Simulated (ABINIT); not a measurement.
### SnI2 (Fm-3m): third-order response

It takes space group Fm-3m (No. 225, cubic). The conventional cell has a = 7.627 Å, b = 7.627 Å, c = 7.627 Å, α = 90.00°, β = 90.00°, γ = 90.00°. Sn has 8 I at 3.30 Å nearest. I has 4 Sn at 3.30 Å nearest. Farther neighbours and most contacts between anions are not listed.

| Property | Result |
| --- | --- |
| method | DFT LDA, scalar-relativistic, plane waves, HGH norm-conserving pseudopotentials |
| program | ABINIT 10.8.3 |
| settings of one run | cutoff 20 Ha, 3×3×3 k-mesh, nonlocal form Legendre, fixed occupations, q point (0, 0, 0), field response on, Raman on, tolvrs 1.00e-10 |
| notes | The structure was built from a prototype and need not be the compound’s stable phase. The program’s warnings: Pseudopotential file pspxc: 1, not equal TO input ixc: 7 
 and input ival=0 not equal disk file ival=9
. The field response is not converged in its k mesh. ε∞, the Born charges and what follows from them are probably not converged in the k mesh. These are harmonic frequencies at zero temperature: anharmonic shifts and linewidths and thermal expansion are left out. Spin-orbit coupling is left out, which can matter for the heavy elements here. The HGH files keep few electrons and have no core correction, which is cheap but rough for Sn. |
| space group after relaxation | Fm-3m |
| volume per atom | 37.0 Å³ |
| highest optical zone-centre mode (no LO-TO term) | 93.1 cm⁻¹ |
| lowest optical zone-centre mode | 42.6 cm⁻¹ |
| highest mode moved by the LO-TO term (probably not converged in the k mesh) | 118.1 cm⁻¹ |
| mean high-frequency dielectric constant (probably not converged in the k mesh) | 8.16 |
| largest Born charge in size (third of the trace) (probably not converged in the k mesh) | 4.35 e |
| mean static dielectric constant (probably not converged in the k mesh) | 62.8 |
| imaginary optical modes at the zone centre (no q mesh in this session) | none |

The largest Raman activity of SnI2 (Fm-3m) lies at 93 cm⁻¹ and the strongest infrared line at 43 cm⁻¹ (transverse modes). At the LDA level the optical modes of SnI2 (Fm-3m) at the zone centre (no LO-TO term) run from 43 to 93 cm⁻¹.

Measured cost of this study's runs, whether or not they are used above (ABINIT, LDA, SnI2, 3 atoms), on shared hosts:

| run | k-mesh | cutoff | hardware | runs | wall time |
| --- | --- | --- | --- | --- | --- |
| single point | 4×4×4 | 20 Ha | 2 MPI ranks of Intel Xeon at 2.70GHz | 1 | 8.7 s |
| relax cell and atoms | 4×4×4 | 21 Ha | 2 MPI ranks of Intel Xeon at 2.70GHz | 1 | 43 s |
| relax cell and atoms | 4×4×4 | 26 Ha | 2 MPI ranks of Intel Xeon at 2.70GHz | 1 | 34 s |
| single point | 3×3×3 | 20 Ha | 2 MPI ranks of Intel Xeon at 2.70GHz | 1 | 6.5 s |
| non-self-consistent bands | 4×4×4 | 20 Ha | 2 MPI ranks of Intel Xeon at 2.70GHz | 1 | 4.4 s |
| zone-centre linear response | 3×3×3 | 20 Ha | 2 MPI ranks of Intel Xeon at 2.70GHz | 1 | 6 min |
| zone-centre analysis | 3×3×3 | 20 Ha | 1 thread of Intel Xeon at 2.70GHz | 2 | 1.7 s each |

Each time is that of one step. Some steps read the files of earlier runs, which need not all be listed here.

[Hosts, paths, dates, database ids (printed as entryN), source tags and the programs' standing remarks are cut or masked in the printed files.]
